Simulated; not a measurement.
# Relaxation energies, trap level and residence time of a hole in a partly crystallised Ga₂O₃ model

## What is wanted

A hole that settles on a few atoms of a disordered oxide film no longer carries current, and its charge shifts the potential of the device until it leaves. This memo asks four things about one such site: how much energy the relaxation releases and stores, how far it moves the trap level, whether two eigenvalues suffice to place that level, and how long the hole stays at 250 K.

The site lies in a 95-atom periodic model of partly crystallised Ga₂O₃, made by simulation. The model's atoms were relaxed but its cell was not: size and shape were held fixed, which leaves the neutral model under considerable compression and shear. Another sample has other traps, and releasing the stress may change this one, so the results describe this site in this stressed cell and are not averages for the material.

| quantity | symbol | value | unit | origin |
| --- | --- | --- | --- | --- |
| energy of the neutral cell on its own structure R₀, less −176112 eV | $E_0(R_0)$ | 0.43356 | eV | computed [1] |
| energy of the charged cell on R₀ (first step of its relaxation), same zero | $E_q(R_0)$ | −8.71113 | eV | computed [1] |
| energy of the charged cell on its relaxed structure R_q | $E_q(R_q)$ | −8.84169 | eV | computed [1] |
| energy of the neutral cell on R_q | $E_0(R_q)$ | 0.72914 | eV | computed [1] |
| highest filled level of the neutral cell on R₀, on the runs' scale (zero at the mean electrostatic potential) | $\epsilon_0(R_0)$ | 9.2566 | eV | computed [1] |
| highest filled level of the neutral cell on R_q | $\epsilon_0(R_q)$ | 9.8889 | eV | computed [1] |
| the same level in the charged cell on R_q (now empty in one spin) | $\epsilon_q(R_q)$ | 9.3247 | eV | computed [1] |
| distance from the highest filled to the lowest empty level of the neutral cell on R₀, zone centre (either may be an isolated state) | $E_g$ | 1.38 | eV | computed [1] |
| temperature | $T$ | 250 | K | chosen condition |
| attempt frequency | $\nu$ | 1.00×10¹³ | 1/s | assumed, of the order of a lattice vibration |
| unscreened image energy of a unit point charge in this cell, αe²/(8πε₀V^(1/3)) | $u$ | 2.07 | eV | from the cell, by an Ewald sum |

[1] Computed: unnamed code, Kohn-Sham DFT, PBE, PAW, plane waves.

Constants: $k_B$ = 8.6173×10⁻⁵ eV/K.

The neutral and charged energies share one zero, so the large offset cancels in every difference. Levels are measured from the mean electrostatic potential of the cell, not from vacuum.

## Two relaxation energies

Let $R_0$ be the structure with the atoms relaxed in the neutral state and $R_q$ that with the atoms relaxed around the hole, both in the same fixed cell. The charged cell gains $\lambda_q$ on going from $R_0$ to $R_q$:

$$\lambda_q=E_q(R_0)-E_q(R_q)=-8.71113-(-8.84169)=0.131\ \text{eV}.$$

The neutral network, held in the distorted structure, stores the strain energy

$$\lambda_0=E_0(R_q)-E_0(R_0)=0.72914-0.43356=0.296\ \text{eV}.$$

If both energies were parabolas of equal curvature along the path, displaced from each other, the two results would be equal.

The spin moments show where the hole sits.

Atoms with the largest spin moments in the charged, relaxed cell (moments in spheres about the atoms) (computed: unnamed code, Kohn-Sham DFT, PBE, PAW, plane waves):

| atom | moment (μB) | share of the summed magnitudes |
| --- | --- | --- |
| O | 0.21 | 0.23 |
| O | 0.18 | 0.19 |
| O | 0.13 | 0.13 |

The three oxygen atoms listed carry a little over half of the summed magnitudes, and none dominates. At this level the hole is shared among several atoms.

## How far the level moves

The vertical level is $V=E(N)-E(N-1)$ at fixed atoms, minus the energy needed to remove an electron. On the two structures,

$$V(R_0)=0.43356-(-8.71113)=9.1447\ \text{eV},$$

$$V(R_q)=0.72914-(-8.84169)=9.5708\ \text{eV}.$$

The level rises by 0.4261 eV. Subtracting the two definitions gives

$$V(R_q)-V(R_0)=\lambda_q+\lambda_0=0.131+0.296=0.427\ \text{eV},$$

which is an identity; the last digit differs only by rounding.

The highest filled eigenvalue of the neutral cell moves further:

$$\Delta\epsilon=\epsilon_0(R_q)-\epsilon_0(R_0)=9.8889-9.2566=0.632\ \text{eV}.$$

This is nearly half of the computed gap of 1.38 eV, but that gap is understated by the functional and may be bounded by isolated states. It is no measure of the trap's optical depth.

## The midpoint of two eigenvalues

Janak's theorem, $\partial E/\partial f=\epsilon$, makes the vertical level an integral over the occupation $f$ of the state:

$$V=\int_0^1\epsilon(f)\,df.$$

If $\epsilon$ is linear in $f$, the integral is the mean of its end values, the level filled in the neutral cell and empty in the charged one:

$$V_{\rm SJ}=\frac{\epsilon_0(R_q)+\epsilon_q(R_q)}{2}=\frac{9.8889+9.3247}{2}=9.6068\ \text{eV}.$$

The difference of the end values is the curvature of $E(N)$:

$$U=\epsilon_0(R_q)-\epsilon_q(R_q)=9.8889-9.3247=0.564\ \text{eV}.$$

It is positive because the self-interaction of the localised state outweighs the interaction with periodic images and background, which has the opposite sign.

On $R_0$ the eigenvalue already lies above the vertical level:

$$\delta(R_0)=\epsilon_0(R_0)-V(R_0)=9.2566-9.1447=0.11\ \text{eV}.$$

The frontier state is partly localised before any atom moves: in the full calculation the hole on $R_0$ is spread unevenly over many oxygen atoms.

## Residence time

Returning the hole to the frontier level of the unrelaxed network costs about $\lambda_q$. The whole level shift is not the cost, because the network gives back its strain energy $\lambda_0$. With an assumed attempt frequency,

$$\tau=\nu^{-1}e^{\lambda_q/k_BT}=\frac{\exp\left[0.131/(8.6173\times10^{-5}\times250)\right]}{1.00\times10^{13}\ \text{s}^{-1}}=4.4\times10^{-11}\ \text{s}.$$

At this temperature, each 0.05 eV added to the barrier lengthens the time about tenfold. The result is the time to reach the frontier level, which is itself partly localised; to move away from the site the hole may need more energy.

| step | symbol | value | unit |
| --- | --- | --- | --- |
| relaxation energy of the charged cell | $\lambda_q$ | 0.131 | eV |
| strain energy of the neutral network on R_q | $\lambda_0$ | 0.296 | eV |
| vertical level on R₀ from total energies | $V(R_0)$ | 9.1447 | eV |
| vertical level on R_q from total energies | $V(R_q)$ | 9.5708 | eV |
| move of the neutral cell's eigenvalue into the gap | $\Delta\epsilon$ | 0.632 | eV |
| sum of the relaxation energies | $\lambda_q+\lambda_0$ | 0.427 | eV |
| Slater–Janak estimate of the vertical level on R_q | $V_{\rm SJ}$ | 9.6068 | eV |
| curvature, the eigenvalue when filled less when empty | $U$ | 0.564 | eV |
| eigenvalue on R₀ against the vertical level there | $\delta(R_0)$ | 0.11 | eV |
| residence time | $\tau$ | 4.4×10⁻¹¹ | s |

| quantity | by hand | reference | unit | hand value less reference |
| --- | --- | --- | --- | --- |
| vertical level on R_q: midpoint of two eigenvalues against the difference of total energies | 9.6068 | 9.5708 (a) | eV | +0.036 |
| the neutral cell's eigenvalue alone against the same difference | 9.8889 | 9.5708 (a) | eV | +0.32 |
| relaxation energy of the charged cell against the strain energy of the neutral one (equal for equal parabolas) | 0.131 | 0.296 (a) | eV | −0.165 (−56 %) |

(a) Full calculation, as in [1].

## What the comparison shows

The midpoint gives the vertical level of the trapped state to 0.036 eV, whereas the neutral cell's eigenvalue alone is too high by 0.32 eV. The small excess means that $\epsilon(f)$ runs, on average, slightly below a straight line. Since eigenvalues and total energies come from the same runs, the test confirms near-linearity in the occupation and says nothing about the quality of the functional.

The two relaxation energies are far from equal. Either the curvatures differ, or the hole on $R_0$ occupies a more extended state, lower in energy than the trapped state would be there, which reduces $\lambda_q$. The full calculation shows that the hole is indeed more extended on $R_0$: its largest spin moment there is roughly 0.09 μB, less than half of that on $R_q$. This supports the second cause, though a difference in curvature may also contribute.

## Doubt in the answer

The largest doubt that can be sized is the finite cell, for which no correction has been applied. The unscreened image energy is $u=2.07$ eV. As rough sizes for a polar oxide, take an electronic dielectric constant $\varepsilon_\infty$ of 4 and a static one $\varepsilon_s$ of 10; neither was computed for this model.

- **Strain energy.** $\lambda_0$ lacks $u(1/\varepsilon_\infty-1/\varepsilon_s)$, roughly 0.3 eV, and would about double.
- **Hole already localised on $R_0$.** $\lambda_q$ lacks the same term, and the residence time would grow by about six powers of ten.
- **Hole spread over the cell on $R_0$.** $\lambda_q$ is instead too large by about $u/\varepsilon_s$, roughly 0.2 eV. That exceeds $\lambda_q$ itself, and the trap would not bind at this level of theory.

The partly localised state found here lies between the last two cases, so even the sign of the correction to $\lambda_q$ is open.

Three further errors act towards a longer stay. The PBE functional spreads excess charge too widely and understates both relaxation energies. There may be a barrier above $\lambda_q$. And the frontier level is not yet a band in which the hole moves freely: on $R_0$ the next filled level lies deeper by more than $\lambda_q$ in the neutral cell, and by less than $\lambda_q$ once the hole is present. If leaving the frontier level costs $\lambda_q$ a second time, the residence time grows by between two and three powers of ten. Whether the next level already belongs to a band is not settled by runs at the zone centre alone.

The stress in the fixed cell adds a doubt of unknown size and sign. It alters the bond lengths, and with them the levels and both relaxation energies, and no stress-free cell is compared here. The computed time of some tens of picoseconds is therefore an estimate for reaching the frontier level in the uncorrected, stressed model. It is not a bound and should not be used as a device parameter.

## Next calculation

The next step is to relax the neutral model in cell size and shape as well as in its atoms, and then to find both structures again in that cell with a hybrid functional, its exact-exchange share chosen so that the curvature vanishes once the image term is removed. The two dielectric constants of the model are needed for that correction. The functional should localise the hole more strongly, raise $\lambda_q$ and $\lambda_0$, widen the gap and lengthen the residence time. The finite-size correction will raise $\lambda_0$ further; its sign for $\lambda_q$ depends on how localised the hole then is on $R_0$. What releasing the stress does to these values cannot be said beforehand. A figure for a real film would also need many sites from several larger models, under the stress that the film itself bears.

Measured cost of this study's runs, whether or not they are used above (Ga2O3, 95 atoms, k-mesh 1×1×1, cutoff 420 eV), all on 4 threads of Intel Xeon Gold 6455B (Sapphire Rapids), shared host:

| run | level | charge | runs | wall time |
| --- | --- | --- | --- | --- |
| relaxation of atoms | PBE | 0 | 1 | 63 s |
| SCF and DOS | PBE | 0 | 2 | 9.7 to 10 s each |
| relaxation of atoms | PBE, spin-polarised | -1 | 1 | 48 s |
| SCF and DOS | PBE, spin-polarised | +1 | 2 | 32 to 34 s each |
| relaxation of atoms | PBE, spin-polarised | +1 | 1 | 1.7 min |
